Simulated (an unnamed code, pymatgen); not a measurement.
# An unknown phase: cell and symmetry from its lines

Radiation: neutrons of λ = 1.225 Å. One phase. Its formula is CrRhS4. Its calculated density is 4.71 g/cm³.

The pattern is calculated, not measured: kinematic powder neutron diffraction, constant wavelength, bound coherent scattering lengths of natural elements, Lorentz factor 1/(sin² θ cos θ), nuclear scattering alone (pymatgen; isotropic B of 1.22 Å² (Rh), 1.11 Å² (Cr) and 1.23 Å² (S)). Listed are the 25 strongest lines between 10° and 50°, the first 20.

```csv
2θ (°),I
13.284,6.5
18.804,52.4
18.855,48.2
19.825,1.9
23.939,32.9
27.456,22.6
27.492,60.9
29.946,27.6
30.012,6.7
33.519,3.6
36.174,73.0
36.230,64.1
38.140,23.7
38.246,27.6
40.276,38.1
42.874,4.3
42.947,7.5
43.344,1.5
43.440,5.8
44.801,17.1
```

Find the lattice, the cell and the symmetry.

The lines index on orthorhombic axes, where 1/d² = h²/a² + k²/b² + l²/c². Least squares over the listed lines gives 1/a² = 0.017879, 1/b² = 0.017784 and 1/c² = 0.078988 Å⁻².

| 2θ (°) | 1/d² obs | hkl | 1/d² calc |
| --- | --- | --- | --- |
| 13.284 | 0.03566 | 110 | 0.03566 |
| 18.804 | 0.07113 | 020 | 0.07113 |
| 18.855 | 0.07152 | 200 | 0.07152 |
| 19.825 | 0.07899 | 001 | 0.07899 |
| 23.939 | 0.11465 | 111 | 0.11465 |
| 27.456 | 0.15012 | 021 | 0.15012 |
| 27.492 | 0.15050 | 201 | 0.15051 |
| 29.946 | 0.17793 | 130 | 0.17793 |
| 30.012 | 0.17870 | 310 | 0.17870 |
| 33.519 | 0.22164 | 221 | 0.22164 |
| 36.174 | 0.25692 | 131 | 0.25692 |
| 36.230 | 0.25769 | 311 | 0.25769 |
| 38.140 | 0.28454 | 040 | 0.28454 |
| 38.246 | 0.28607 | 400 | 0.28607 |
| 40.276 | 0.31595 | 002 | 0.31595 |
| 42.874 | 0.35605 | 240 | 0.35605 |
| 42.947 | 0.35721 | 420 | 0.35720 |
| 43.344 | 0.36352 | 041 | 0.36352 |
| 43.440 | 0.36505 | 401 | 0.36506 |
| 44.801 | 0.38709 | 022 | 0.38709 |

Cell: a = 7.4787 Å, b = 7.4988 Å, c = 3.5581 Å; volume 199.5 Å³. The axes may be named in another order, which changes the symbols below.

All indices obey h+k=2n, so the lattice is C-centred (C). The space group sets no further condition on zones or rows. Absences alone leave C222, Cmm2, C2mm, Cm2m and Cmmm; intensities must choose among them.

Z = ρV/(1.6605 M) = 4.71 × 199.5/(1.6605 × 283.16) = 2.00, so Z = 2.

The pattern was computed from this structure, CrRhS₄, Cmmm (no. 65):

```csv
site,atom,x,y,z
2b,Rh,1/2,0,0
2d,Cr,0,0,1/2
4h,S,0.6989,0,1/2
4i,S,1/2,0.3103,0
```

A made-up structure: cell and coordinates come from a PBEsol relaxation of a made-up starting structure.

What the underlying runs cost (CrRhS4), all on 4 threads of Arm Neoverse V2, shared host:

| program | run | level | atoms | k-mesh | cutoff | wall time |
| --- | --- | --- | --- | --- | --- | --- |
| pymatgen | neutron powder pattern | – | – | – | – | 1 s |
| unnamed code | cell relaxation | PBEsol, spin-polarised | 6 | 5×5×7 | 420 eV | 20 s |

[Logs are printed without paths, hosts, clocks, repeated set-up lines and the standing remarks that a program may print on its own settings, such as how far it seeks lower states.]

[A formula made up here can match a known compound.]
